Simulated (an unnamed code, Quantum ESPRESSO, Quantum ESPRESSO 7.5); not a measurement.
# Band edges of 1T-SbSeBr, 1 layer under strain

Wanted: deformation of the bands of 1T-SbSeBr, 1 layer, driven from Python.

Calculated with Quantum ESPRESSO 7.5; plane-wave DFT, PBE, GBRV ultrasoft pseudopotentials (geometry by the unnamed code with PAW datasets; geometry under PBE).

### 1. The starting structure

The cell holds 3 atoms: 1 Br, 1 Sb and 1 Se. Its edges and angles: a = 4.120 Å, b = 4.120 Å, c = 17.907 Å, α = 90.0°, β = 90.0°, γ = 120.0°. It derives from SbSeBr. Vacuum lies along c.

This sheet is a model structure: its symmetry is held, and its stability is not tested here.

### 2. Geometry from the unnamed code

A relaxation in the unnamed code fixes the structure of this slab for the runs on it.

input.yaml

```yaml
crystal:
  lattice:
    - [4.12, 0.0, 0.0]
    - [-2.06, 3.5680246636, 0.0]
    - [0.0, 0.0, 17.9069006329]
  atoms:
    - { symbol: Br, position: [0.6666666667, 0.3333333333, 0.418832949] }
    - { symbol: Sb, position: [0.0, 0.0, 0.503345584] }
    - { symbol: Se, position: [0.3333333333, 0.6666666667, 0.581167051] }
kpoints:
  mp_grid: { grid: [12, 12, 1] }
hamiltonian:
  xc: pbe
scf:
  occupations: { method: fermi_dirac, width: 0.05 }
  convergence: { dr2_threshold: 1.0e-08 }
efield:
  axis: 3
  dipole_correction: true
  ramp_position: 0.97
  ramp_width: 0.04
relax:
  f_tol: 0.01
  cell: { fix: [c, alpha, beta] }
output:
  write_potential: true
  write_density: true
  volumetric_format: npy
```

The run is started by

```console
$ dft run input.yaml --threads 4 --pin off --max-ram 8192MiB --backend cpu --events-out ev --progress --plain --runs-dir out
```

Planned after this: running the series; the script: PBE, SSSP efficiency; the arithmetic. Settings of the main run: cutoff 40 Ry, smearing, fd smearing, smearing width 0.002 Ry, SCF threshold 1.00e-9, maxstep 100, strains (-0.03, -0.015, 0, 0.015, 0.03), filled 14, k 12, k2 12, gbrv-pbe-1.5 potentials, 12×12×1 k-mesh, assume isolated esm, esm bc bc1.

Q: Predict the C11 + C12, heights clamped, PBE, GBRV ultrasoft; gap on the mesh at zero strain, PBE, GBRV ultrasoft; C11 + C12, heights clamped, PBE, SSSP efficiency; and gap on the mesh at zero strain, PBE, SSSP efficiency.

The sheet's biaxial stiffness comes to 69 N/m and its gap at zero strain to 1.22 eV (PBE, GBRV ultrasoft). From −3 % to +3 % the gap on the mesh goes from 1.26 to 1.17 eV; it is indirect at every strain. Heights are clamped under strain, which makes a sheet with several atomic planes too stiff.

```
C11 + C12, heights clamped, PBE, GBRV ultrasoft                                          : 69 N/m
gap on the mesh at zero strain, PBE, GBRV ultrasoft                                      : 1.22 eV
valence top below the mean of the two vacuum levels at zero strain, PBE, GBRV ultrasoft  : 6.03 eV
shift of the valence top per unit biaxial strain, PBE, GBRV ultrasoft                    : -8.0 eV
shift of the conduction bottom per unit biaxial strain, PBE, GBRV ultrasoft              : -9.4 eV
C11 + C12, heights clamped, PBE, SSSP efficiency                                         : 69 N/m
gap on the mesh at zero strain, PBE, SSSP efficiency                                     : 1.22 eV
valence top below the mean of the two vacuum levels at zero strain, PBE, SSSP efficiency : 6.03 eV
shift of the valence top per unit biaxial strain, PBE, SSSP efficiency                   : -8.0 eV
shift of the conduction bottom per unit biaxial strain, PBE, SSSP efficiency             : -9.4 eV
```

Semilocal gaps are too small. The sheet carries a dipole, so the two faces have unlike vacuum levels and the zero lies between them. Spin-orbit coupling is left out; depending on the atoms that carry the levels of interest, it can split and shift them by tens to hundreds of meV.

Measured cost of the runs behind these results (PBE, SbSeBr, k-mesh 12×12×1), on shared hosts:

| program | run | atoms | cutoff | hardware | wall time |
| --- | --- | --- | --- | --- | --- |
| unnamed code | cell relaxation | 3 | 420 eV | 4 threads of Arm Neoverse V2 | 14 s |

[Logs are printed without paths, hosts, clocks, repeated set-up lines and the standing remarks that a program may print on its own settings, such as how far it seeks lower states.]

[Hosts, paths, dates, database ids (printed as entryN), source tags and the programs' standing remarks are cut or masked in the printed files.]

[Maps of the electrostatic potential energy from the unnamed code leave out the sawtooth potential of an applied field or a dipole correction, so their vacuum need not be flat; planar profiles and work functions include it.]
